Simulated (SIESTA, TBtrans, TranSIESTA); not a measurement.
# Green-function transport: 5 layers of Al in Cu(100), on the host's in-plane sites (partly relaxed at zero bias, lead layers held), part 2 of 2

A study of how the conductance of 5 layers of Al in Cu(100), on the host's in-plane sites (partly relaxed at zero bias, lead layers held) changes with the level of theory. The current runs along the third cell vector; the first and last atoms are layers of the leads.

SIESTA 5.4.2, TranSIESTA 5.4.2 and TBtrans 5.4.2; PBE, numerical atomic orbitals (DZP), PseudoDojo norm-conserving files converted to PSML; periodic bulk run (the session's first sound run).

So far, conductance (G₀): step 6 (T(E) at 0 V) 0.489; step 8 (case basis SZP, periodic cell) 0.396. Also open channels of the lead: step 6 0.892.

In doubt: a PseudoDojo file used here is known to give poor structures and forces (steps 11, 12), which bears on pressures, cells, forces and phonons.

### Step 10. Transmission at zero bias

This step: LDA, numerical atomic orbitals (DZP), PseudoDojo norm-conserving files converted to PSML; Hamiltonian of the periodic cell between leads' self-energies (TBtrans 5.4.2).

Contents of TBT.fdf:

```
TS.Voltage 0 eV
TBT.HS DEV.TSHS
%block TBT.k
  20 0 0 0.0
  0 20 0 0.0
  0 0 1 0.0
%endblock TBT.k
%block TBT.Contour.line
  from -0.62 eV to 0.62 eV
  delta 0.04 eV
  method mid-rule
%endblock TBT.Contour.line
TBT.T.Bulk true
TBT.DOS.Gf true
TBT.T.Eig 0
TBT.Elecs.Eta 0.0001 eV
%include DEV.fdf
```

Launch:

```bash
$ OMP_NUM_THREADS=1 mpirun -n 4 tbtrans TBT.fdf > lda.tbt0.out
```

The job ended after 71 s (4 MPI ranks of Arm Neoverse V2, shared host; peak memory 0.22 GiB).

One spin. Table of transmission by energy, zero at the Fermi level:

energy (eV), transmission and a bar from the least value:
```
   -0.600      0.486 #####
   -0.560      0.502 ############
   -0.520      0.512 ################
   -0.480      0.539 ###########################
   -0.440      0.546 ##############################
   -0.400      0.544 #############################
   -0.360      0.537 ##########################
   -0.320      0.545 #############################
   -0.280      0.528 ######################
   -0.240      0.512 ################
   -0.200      0.499 ###########
   -0.160      0.491 #######
   -0.120      0.476 #
   -0.080      0.485 #####
   -0.040      0.486 #####
    0.000      0.490 #######
    0.040      0.480 ##
    0.080      0.480 ###
    0.120      0.477 #
    0.160      0.484 ####
    0.200      0.474 
    0.240      0.474 
    0.280      0.480 ##
    0.320      0.484 ####
    0.360      0.480 ###
    0.400      0.477 ##
    0.440      0.474 
    0.480      0.498 ##########
    0.520      0.500 ###########
    0.560      0.498 ##########
    0.600      0.508 ##############
```

The conductance is 0.485 G0, 0.66 % under that of the case periodic cell. The layers next to the electrodes carry up to 12 times the density of states of their neighbours, as a mean over the energy window, which a clean join to the bulk electrodes would not give, so these densities of states aren't the junction's own. In two junctions of this kind that were run again with their own Hamiltonian in the electrode layers, the excess vanished and the conductance moved by 4 and 5 % (one of them with a smaller broadening too); single k-points can move more. Per area that is a resistance of 0.00176 Ω µm², or 0.809 fΩ m² once the contact resistance of the lead's 0.8971 channels (thermal mean) is taken off.

### Step 11. Self-consistent junction, 0 V

This step: PBE, numerical atomic orbitals (DZP), PseudoDojo norm-conserving files converted to PSML; periodic run of the junction (SIESTA 5.4.2).

 The transverse mesh named in this case acts in the transmission step alone.

Contents of DEV.fdf:

```
SystemLabel DEV
NumberOfAtoms 18
NumberOfSpecies 2
%block ChemicalSpeciesLabel
  1 29 Cu
  2 13 Al
%endblock ChemicalSpeciesLabel
LatticeConstant 1.0 Ang
%block LatticeVectors
  2.573869 0.000000 0.000000
  0.000000 2.573869 0.000000
  0.000000 0.000000 36.101746
%endblock LatticeVectors
AtomicCoordinatesFormat Ang
%block AtomicCoordinatesAndAtomicSpecies
  0.000000 0.000000 0.910000 1
  1.286934 1.286934 2.730000 1
  0.000000 0.000000 4.550000 1
  1.286934 1.286934 6.370000 1
  0.000000 0.000000 8.529246 1
  1.286935 1.286935 10.499412 1
  -0.000001 -0.000001 12.262259 2
  1.286934 1.286934 14.489796 2
  0.000000 0.000000 17.141579 2
  1.286934 1.286934 19.791307 2
  -0.000001 -0.000001 22.022014 2
  1.286936 1.286936 23.783701 1
  0.000000 0.000000 25.768392 1
  1.286936 1.286936 27.879022 1
  0.000000 0.000000 29.731746 1
  1.286934 1.286934 31.551746 1
  0.000000 0.000000 33.371746 1
  1.286934 1.286934 35.191746 1
%endblock AtomicCoordinatesAndAtomicSpecies
XC.Functional GGA
XC.Authors PBE
PAO.BasisSize DZP
PAO.EnergyShift 0.01 Ry
PAO.SplitNorm 0.15
Mesh.Cutoff 300 Ry
ElectronicTemperature 300 K
Spin non-polarized
MaxSCFIterations 200
SCF.MustConverge true
SCF.DM.Tolerance 0.0001
SCF.H.Tolerance 0.001 eV
SCF.Mixer.Method Pulay
SCF.Mixer.Weight 0.05
SCF.Mixer.History 10
WriteMullikenPop 1
%block kgrid.MonkhorstPack
  10 0 0 0.0
  0 10 0 0.0
  0 0 2 0.0
%endblock kgrid.MonkhorstPack
%block TS.Elecs
  Left
  Right
%endblock TS.Elecs
%block TS.Elec.Left
  HS ELEC.TSHS
  DM-init bulk
  chemical-potential Left
  semi-inf-direction -A3
  electrode-position 1
  bulk true
  Eta 0.0001 eV
  Out-of-core true
  tbt.Out-of-core false
%endblock TS.Elec.Left
%block TS.Elec.Right
  HS ELEC.TSHS
  DM-init bulk
  chemical-potential Right
  semi-inf-direction +A3
  electrode-position end -1
  bulk true
  Eta 0.0001 eV
  Out-of-core true
  tbt.Out-of-core false
%endblock TS.Elec.Right
%block TS.ChemPots
  Left
  Right
%endblock TS.ChemPots
%block TS.ChemPot.Left
  mu V/2
  contour.eq
    begin
      C-Left
      T-Left
    end
%endblock TS.ChemPot.Left
%block TS.Contour.C-Left
  part circle
  from -130.0 eV + V/2 to -10 kT + V/2
  points 40
  method g-legendre
%endblock TS.Contour.C-Left
%block TS.Contour.T-Left
  part tail
  from prev to inf
  points 10
  method g-fermi
%endblock TS.Contour.T-Left
%block TS.ChemPot.Right
  mu -V/2
  contour.eq
    begin
      C-Right
      T-Right
    end
%endblock TS.ChemPot.Right
%block TS.Contour.C-Right
  part circle
  from -130.0 eV - V/2 to -10 kT - V/2
  points 40
  method g-legendre
%endblock TS.Contour.C-Right
%block TS.Contour.T-Right
  part tail
  from prev to inf
  points 10
  method g-fermi
%endblock TS.Contour.T-Right
TS.Elecs.Neglect.Principal true
TS.Contours.Eq.Pole 2.5 eV
%block TS.Contours.nEq
  neq
%endblock TS.Contours.nEq
%block TS.Contour.nEq.neq
  part line
  from -|V|/2 - 5 kT to |V|/2 + 5 kT
  delta 0.02 eV
  method mid-rule
%endblock TS.Contour.nEq.neq
Diag.ParallelOverK true
SaveElectrostaticPotential true
DM.UseSaveDM true
SolutionMethod diagon
TS.HS.Save true
```

Launch:

```bash
$ OMP_NUM_THREADS=1 mpirun -n 4 siesta DEV.fdf > dense.scf0.out
```

It took 3.3 min on 4 MPI ranks; peak memory 1.1 GiB.

Counted from each run's Fermi level, the end layer's on-site energies lie 0.11 eV from those of the bulk electrode, a step that scatters a little. The largest force on an atom between the electrode layers is 0.85 eV/Å.

### Step 12. Transmission at zero bias

This step: PBE, numerical atomic orbitals (DZP), PseudoDojo norm-conserving files converted to PSML; Hamiltonian of the periodic cell between leads' self-energies (TBtrans 5.4.2).

TBT.fdf: that of step 10 with these lines changed.

```diff
@@ -3,4 +3,4 @@
 %block TBT.k
-  20 0 0 0.0
-  0 20 0 0.0
+  40 0 0 0.0
+  0 40 0 0.0
   0 0 1 0.0
```

Launch:

```bash
$ OMP_NUM_THREADS=1 mpirun -n 4 tbtrans TBT.fdf > dense.tbt0.out
```

Elapsed: 4.7 min, on 4 MPI ranks; peak memory 0.26 GiB.

One spin. Table of transmission by energy, zero at the Fermi level:

energy (eV), transmission and a bar from the least value:
```
   -0.600      0.531 ########################
   -0.560      0.538 ###########################
   -0.520      0.545 ##############################
   -0.480      0.542 #############################
   -0.440      0.542 #############################
   -0.360      0.532 #########################
   -0.320      0.531 #########################
   -0.240      0.527 #######################
   -0.200      0.516 ###################
   -0.160      0.510 #################
   -0.080      0.518 ####################
   -0.040      0.507 ###############
    0.000      0.501 #############
    0.040      0.501 #############
    0.080      0.506 ###############
    0.160      0.482 ######
    0.200      0.470 #
    0.240      0.475 ###
    0.280      0.480 #####
    0.320      0.471 #
    0.360      0.478 ####
    0.440      0.477 ####
    0.480      0.477 ####
    0.520      0.480 #####
    0.560      0.470 #
    0.600      0.467
```

The conductance is 0.504 G0, 3.2 % over that of the case periodic cell. The layers next to the electrodes carry up to 6.8 times the density of states of their neighbours, as a mean over the energy window, which a clean join to the bulk electrodes would not give, so these densities of states aren't the junction's own. In two junctions of this kind that were run again with their own Hamiltonian in the electrode layers, the excess vanished and the conductance moved by 4 and 5 % (one of them with a smaller broadening too); single k-points can move more. Per area that is a resistance of 0.00170 Ω µm², or 0.755 fΩ m² once the contact resistance of the lead's 0.9082 channels (thermal mean) is taken off.

### Step 13. The ladder of levels

This step: transmission of one junction over levels of basis, functional and code, with cost (SIESTA post-processed).

The levels are set side by side. They share one geometry, unless a row names other leads, so they differ by the settings that each row names.

Times from shared hosts; unsound rungs are left out. Ladder, by row:

| level | program | T at E_F, sum over listed spins | conductance (G0) | r.m.s. of T(E) from the first row | core-minutes, all zero-bias steps |
| --- | --- | --- | --- | --- | --- |
| periodic cell | TBtrans | 0.4934 | 0.4885 | 0 | 19.02 |
| basis SZP, periodic cell | TBtrans | 0.3969 | 0.3964 | 0.1064 | 9.03 |
| functional LDA, periodic cell | TBtrans | 0.4902 | 0.4853 | 0.01348 | 16.46 |
| periodic cell, transverse k mesh 40×40 | TBtrans | 0.5009 | 0.5041 | 0.02069 | 32.98 |

1e-10 stands for smaller values and for energies where a level's lead has no channel. The transmission by energy, zero at the Fermi level:

| energy (eV) | periodic cell | basis SZP, periodic cell | functional LDA, periodic cell | periodic cell, transverse k mesh … |
| --- | --- | --- | --- | --- |
| -0.600 | 0.506 | 0.405 | 0.486 | 0.531 |
| -0.520 | 0.531 | 0.403 | 0.512 | 0.545 |
| -0.480 | 0.553 | 0.416 | 0.539 | 0.542 |
| -0.440 | 0.548 | 0.417 | 0.546 | 0.542 |
| -0.360 | 0.525 | 0.430 | 0.537 | 0.532 |
| -0.280 | 0.511 | 0.401 | 0.528 | 0.533 |
| -0.240 | 0.496 | 0.411 | 0.512 | 0.527 |
| -0.200 | 0.479 | 0.409 | 0.499 | 0.516 |
| -0.120 | 0.456 | 0.420 | 0.476 | 0.517 |
| -0.040 | 0.484 | 0.402 | 0.486 | 0.507 |
| 0.000 | 0.493 | 0.397 | 0.490 | 0.501 |
| 0.040 | 0.488 | 0.391 | 0.480 | 0.501 |
| 0.080 | 0.495 | 0.382 | 0.480 | 0.506 |
| 0.120 | 0.494 | 0.387 | 0.477 | 0.496 |
| 0.200 | 0.475 | 0.385 | 0.474 | 0.470 |
| 0.240 | 0.478 | 0.382 | 0.474 | 0.475 |
| 0.280 | 0.486 | 0.379 | 0.480 | 0.480 |
| 0.360 | 0.480 | 0.365 | 0.480 | 0.478 |
| 0.440 | 0.466 | 0.349 | 0.474 | 0.477 |
| 0.480 | 0.493 | 0.350 | 0.498 | 0.477 |
| 0.520 | 0.497 | 0.362 | 0.500 | 0.480 |
| 0.600 | 0.490 | 0.371 | 0.508 | 0.467 |

### Step 14. Summary of results

| Quantity | Value |
| --- | --- |
| conductance, periodic cell | 0.489 G₀ |
| conductance, basis SZP, periodic cell | 0.396 G₀ |
| conductance, functional LDA, periodic cell | 0.485 G₀ |
| conductance, periodic cell, transverse k mesh 40×40 | 0.504 G₀ |

The conductance is 0.489 G0 by periodic cell and spans 0.396 (basis SZP, periodic cell) to 0.504 G0 (periodic cell, transverse k mesh 40×40) over the 4 levels of the ladder counted here; side tests aren't counted. So the choice matters moderately. In the case periodic cell the junction passes 54 % of what the lead's channels allow. Among rungs that give a conductance the cost spans 9.0 to 33 core-minutes on shared hosts, where costs within about 30 % count as alike and the number of cycles enters too; among the ladder's rungs the cheapest within 10 % of the conductance by periodic cell is functional LDA, periodic cell or periodic cell, a match at the Fermi level that need not hold over the whole curve. The relaxation did not reach its force limit, so the geometry of all these runs is only partly relaxed. T(E) is not on one transverse mesh throughout (20×20 and 40×40), so differences between cases hold the meshes' errors too. The join to the bulk electrodes is poor in 4 of the transmission runs shown, as the density of states beside them shows, so differences of a few per cent between cases aren't significant. The film keeps the host's in-plane lattice and layer stacking, a strained phase that need not be stable. Of the session's 16 records, 4 are not shown: repeated electrode runs and relaxations, cycles of the same form as earlier ones, some side tests of settings, or summaries that rest on unsound runs.

[Logs are printed without paths, hosts, clocks, repeated set-up lines and the standing remarks that a program may print on its own settings, such as how far it seeks lower states.]

[Hosts, paths, dates, database ids (printed as entryN), source tags and the programs' standing remarks are cut or masked in the printed files.]
